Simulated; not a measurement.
# Amorphous Li3PO4: valence band and core levels

Aim: make a small model of amorphous Li3PO4 and see how disorder spreads its core levels and valence spectrum.

Program: an electronic-structure code. Level of theory: DFT, PBE, plane-wave PAW, default files, scalar-relativistic. Results are calculated unless marked as measured.

## (1) The starting structure

The cell holds 32 atoms: 12 Li, 4 P and 16 O. Its edges and angles: a = 7.045 Å, b = 7.045 Å, c = 7.045 Å, α = 90.0°, β = 90.0°, γ = 90.0°. How the cell was made: glass; density 2.2 g/cm³; hottest run set to 2400 K; random start, relaxed, three short dynamics runs, relaxed.

## (2) Relaxation

Random starting positions are first pushed apart, with loose settings.

input.yaml

```yaml
crystal:
  lattice:
    - [7.0445875926, 0.0, 0.0]
    - [0.0, 7.0445875926, 0.0]
    - [0.0, 0.0, 7.0445875926]
  atoms:
    - { symbol: Li, position: [0.6250954666, 0.897213801, 0.7756856902] }
    - { symbol: Li, position: [0.22520719, 0.3001662849, 0.8735534454] }
    - { symbol: Li, position: [0.0052653046, 0.8212284184, 0.7970694288] }
    - { symbol: Li, position: [0.4679349528, 0.3030324268, 0.2784256121] }
    - { symbol: Li, position: [0.0356802788, 0.5148888203, 0.4662060253] }
    - { symbol: Li, position: [0.5077722363, 0.8713393767, 0.361264059] }
    - { symbol: Li, position: [0.8740770261, 0.6622147383, 0.1316158158] }
    - { symbol: Li, position: [0.0302888339, 0.0202155734, 0.252768678] }
    - { symbol: Li, position: [0.5749529338, 0.4462730363, 0.7503921913] }
    - { symbol: Li, position: [0.8066108543, 0.1779533112, 0.9701559537] }
    - { symbol: Li, position: [0.3231699866, 0.7239856358, 0.005706674] }
    - { symbol: Li, position: [0.8721792334, 0.1791881714, 0.5798622803] }
    - { symbol: P, position: [0.6324144393, 0.5632889226, 0.4742624905] }
    - { symbol: P, position: [0.5790412662, 0.9549529651, 0.061468883] }
    - { symbol: P, position: [0.1836593947, 0.8922266491, 0.5127528112] }
    - { symbol: P, position: [0.9267288174, 0.4405511195, 0.9431811245] }
    - { symbol: O, position: [0.3382314821, 0.1443248195, 0.1603995574] }
    - { symbol: O, position: [0.8169158026, 0.936298833, 0.4939012134] }
    - { symbol: O, position: [0.1925956299, 0.5390198294, 0.1133930974] }
    - { symbol: O, position: [0.5411894102, 0.1404192022, 0.7448907546] }
    - { symbol: O, position: [0.0800185403, 0.8016121098, 0.1323859764] }
    - { symbol: O, position: [0.376939727, 0.6567847971, 0.2578848307] }
    - { symbol: O, position: [0.6927770424, 0.4497346703, 0.0433605405] }
    - { symbol: O, position: [0.3800887691, 0.9858611284, 0.5655646497] }
    - { symbol: O, position: [0.1968332179, 0.1685103515, 0.6705048571] }
    - { symbol: O, position: [0.3360873332, 0.0678943901, 0.3699852193] }
    - { symbol: O, position: [0.3876282405, 0.7313305851, 0.601057907] }
    - { symbol: O, position: [0.8299059282, 0.7091097455, 0.5240491334] }
    - { symbol: O, position: [0.7807976944, 0.6103381574, 0.8987131536] }
    - { symbol: O, position: [0.2960255736, 0.4484294724, 0.4236626567] }
    - { symbol: O, position: [0.1703759929, 0.4161843023, 0.6602775772] }
    - { symbol: O, position: [0.0802970436, 0.2087686605, 0.4419319619] }
kpoints:
  mp_grid: { grid: [1, 1, 1] }
scf:
  occupations: { method: fermi_dirac, width: 0.1 }
  n_extra_bands: 22
hamiltonian:
  xc: pbe
  pseudopotentials: { kind: paw }
output:
  forces: true
basis:
  ecutwfc: 320
relax:
  f_tol: 0.2
  max_steps: 25
```

The run is started by

```sh
$ dft run input.yaml --threads 3 --pin off --max-ram 8192MiB --backend cpu --events-out ev --progress --plain --runs-dir out
```

Numbers of over 12 decimals in the logs are rounded to 6 here.

Output:

```text
Warning: basis.ecutwfc = 320 eV is below the records' recommended 420 eV, and the density's cutoff is lower with it unless basis.ecutrho_ratio is high enough to keep the records' density cutoff: compare with a run at a higher cutoff
scf.n_extra_bands = 22 over 76 filled bands (N_el = 152.0): the run solves 98 bands
Engine: dft, x86_64-unknown-linux-gnu
Pseudopotentials: kind: paw
Pseudopotential: Li, paw, valence charge 3, recommended cutoff 420 eV (normal), Li.paw
Pseudopotential: P, paw, valence charge 5, recommended cutoff 420 eV (normal), P.paw
Pseudopotential: O, paw, valence charge 6, recommended cutoff 420 eV (normal), O.paw
Functional definition: PBE
  parameter kappa = 0.804
  parameter beta = 0.066725
  exchange = pbe_x(kappa = kappa, mu = beta*pi^2/3)
  correlation = pbe_c(beta = beta)
Crystal: 32 atoms, lattice volume = 349.596 Å³
Basis set: ecut = 320 eV, 4553 PW (Γ), exchange–correlation on 90×90×90 points (8 copies of the dense FFT grid, shifted against one another)
Bands: 98, of which v1, the nominal top of the filled ones, is band 76 counted from 1 (75 counted from 0)
Symmetry: 1 space group operations
Space group: P1 (ITA 1), of the structure as read, at distance tolerance 7.0e-5 Å
k-points: 1
Non-local potential: Li, projectors of the file, l = 0: 3, l = 1: 2, l = 2: 1
Non-local potential: P, projectors of the file, l = 0: 2, l = 1: 2, l = 2: 2
Non-local potential: O, projectors of the file, l = 0: 2, l = 1: 2, l = 2: 1
PAW form: soft (Blöchl's): semilocal exchange-correlation on the pseudo side does not see the compensation charge
PAW one-centre angular grid: Li, 110 points (default); XC on 64 Gauss nodes
PAW one-centre angular grid: P, 110 points (default); XC on 64 Gauss nodes
PAW one-centre angular grid: O, 110 points (default); XC on 64 Gauss nodes
Initial density: superposition of atomic densities (neutral atoms: chi_scale 0, normalization atom), corrected by the library's trained network
Initial wavefunctions: pseudopotential atomic-orbital guess
Functional: x = pbe(κ = 0.804, μ = 0.219515), c = pbe(β = 0.066725)
SCF iter   1: F=—  HF=-14519.146829 eV  |F-HF|=—  |Δ(HF+E_count)|=         —  Δρ=2.90e-2  dr2=3.73e0  ethr=1.77e-3  ⟨swp⟩=7.0  Hψ=432  notcnv=0  defer=5
preconditioner: auto → LDOS  [metal: Δε(μ)=0.052 eV  Ē_g=10.119 eV  σ=0.100 eV  W_gap=0.13  n_scr=80 (ndim 8)  ℏωp=22.1 eV  f_vac=0.032  D(μ)=16.11/eV (n_scr^D=146)  β→1.0]
SCF iter   2: F=—  HF=-14518.937045 eV  |F-HF|=—  |Δ(HF+E_count)|=   2.10e-1  Δρ=1.98e-2  dr2=1.31e0  ethr=1.77e-3  ⟨swp⟩=2.0  Hψ=174  notcnv=0  defer=5
SCF iter   3: F=—  HF=-14518.850310 eV  |F-HF|=—  |Δ(HF+E_count)|=   8.67e-2  Δρ=4.64e-3  dr2=9.32e-2  ethr=8.63e-4  ⟨swp⟩=3.0  Hψ=138  notcnv=0  defer=5
[...]
relax step   2: F+E_penalty+E_count = -14525.16120648 eV  Δ(F+E_penalty+E_count) = -6.311e0 eV  max|allowed force component| = 5.205e0 eV/Å  Δτ_max = 0.1990 Å  (11 SCF iters, dr2 threshold 1.00e-4 eV, accepted)
relax step   5: F+E_penalty+E_count = -14541.91111363 eV  Δ(F+E_penalty+E_count) = -4.382e0 eV  max|allowed force component| = 3.923e0 eV/Å  Δτ_max = 0.1952 Å  (9 SCF iters, dr2 threshold 1.00e-4 eV, accepted)
relax step  10: F+E_penalty+E_count = -14557.62387141 eV  Δ(F+E_penalty+E_count) = -2.125e0 eV  max|allowed force component| = 2.565e0 eV/Å  Δτ_max = 0.1939 Å  (9 SCF iters, dr2 threshold 1.00e-4 eV, accepted)
relax step  15: F+E_penalty+E_count = -14566.06338256 eV  Δ(F+E_penalty+E_count) = -1.571e0 eV  max|allowed force component| = 3.074e0 eV/Å  Δτ_max = 0.1949 Å  (7 SCF iters, dr2 threshold 1.00e-4 eV, accepted)
relax step  20: F+E_penalty+E_count = -14570.77983292 eV  Δ(F+E_penalty+E_count) = -6.578e-1 eV  max|allowed force component| = 1.181e0 eV/Å  Δτ_max = 0.1951 Å  (8 SCF iters, dr2 threshold 1.00e-4 eV, accepted)
relax step  25: F+E_penalty+E_count = -14573.01021830 eV  Δ(F+E_penalty+E_count) = -5.093e-1 eV  max|allowed force component| = 5.522e-1 eV/Å  Δτ_max = 0.2000 Å  (10 SCF iters, accepted)
Step failed. What follows is not a result of the run: it is the report of the last solve that finished, which converged after 10 SCF iterations.
Free energy (F): -14573.010218 eV
Harris-Foulkes:  -14573.010218 eV  (|F-HF|=6.01e-8)
Internal energy: -14573.010205 eV  (E = F + TS)
E sigma→0 (E₀):  -14573.010212 eV
Entropy (-TS):   -0.000013 eV (-0.000 meV/atom)
Fermi energy:    5.009670 eV
--- Per-component energies (eV) ---
  E_band       = -1476.822693
  E_kinetic    = 3441.820446
  E_local      = -9295.939029  (includes V_loc(G=0)·N_el)
  E_nonlocal   = 470.309421
  E_hartree    = 3303.303007
  E_xc         = -1582.735043
  E_vxc        = -1950.830100  (∫ρ·V_xc dr)
  E_paw        = -5052.987996  (= ΣΔE_a)
  E_vpaw       = -748.897817  (= ΣTr[D̂ρ^β])
  E_aug_tail   = 0.106749  (compensation charges beyond the density's cutoff)
  E_ewald      = -5856.887761
  E_smearing   = -0.000013  (= −TS)
  E_closure    = -0.000000  (closes the sum)
  Σ components = -14573.010218   (vs F -14573.010218, Δ=0.00e0)
--- Forces (eV/Å), atoms counted from 1 ---
  atom   1  Li     0.00289061     0.00066050     0.01502693
  atom   2  Li     0.22481279    -0.05811140    -0.28483229
  atom   3  Li     0.18314253    -0.12543359    -0.12572449
  atom   4  Li    -0.08646165     0.08902619     0.13027286
  atom   5  Li    -0.06704537    -0.02003109    -0.01768846
  atom   6  Li    -0.00259141    -0.09577433     0.01859246
  atom   7  Li     0.04954152     0.06965012    -0.04517817
  atom   8  Li    -0.15364261    -0.02067885    -0.37253587
[...]
atom  29  O      0.02223127    -0.23794676    -0.01769119
  atom  30  O      0.30192642     0.55221922     0.01418167
  atom  31  O      0.22471701     0.29848313     0.12295429
  atom  32  O     -0.08921421    -0.02641705     0.13614988
  max |Σ_I F_I| component: 2.94e-4 eV/Å
End of that report.
Error: geometry relaxation did not converge after 25 steps: max|allowed force component| = 5.52e-1 eV/Å (threshold 2.0e-1). Raise `relax.max_steps` over both its present limit and 25, loosen `relax.f_tol`, or start from a geometry closer to equilibrium. Where this run's directory can be resumed (`checkpoint.write`), a resume goes on for up to `relax.max_steps` more
```

Elapsed: 37 s, on 3 threads of Intel Xeon at 2.80GHz (Skylake/Cascade Lake), shared host; peak memory 0.41 GiB.

No converged result was reached; the numbers in the log don't describe the system.

The program's message: “Error: geometry relaxation did not converge after 25 steps: max|allowed force component| = 5.52e-1 eV/Å (threshold 2.0e-1). Raise `relax.max_steps` over both its present limit and 25, loosen `relax.f_ …”

(Continued in part 2 of 7.)

[Logs are printed without paths, hosts, clocks, repeated set-up lines and the standing remarks that a program may print on its own settings, such as how far it seeks lower states.]

[Hosts, paths, dates, database ids (printed as entryN), source tags and the programs' standing remarks are cut or masked in the printed files.]

[Maps of the electrostatic potential energy from the program leave out the sawtooth potential of an applied field or a dipole correction, so their vacuum need not be flat; work functions include it.]
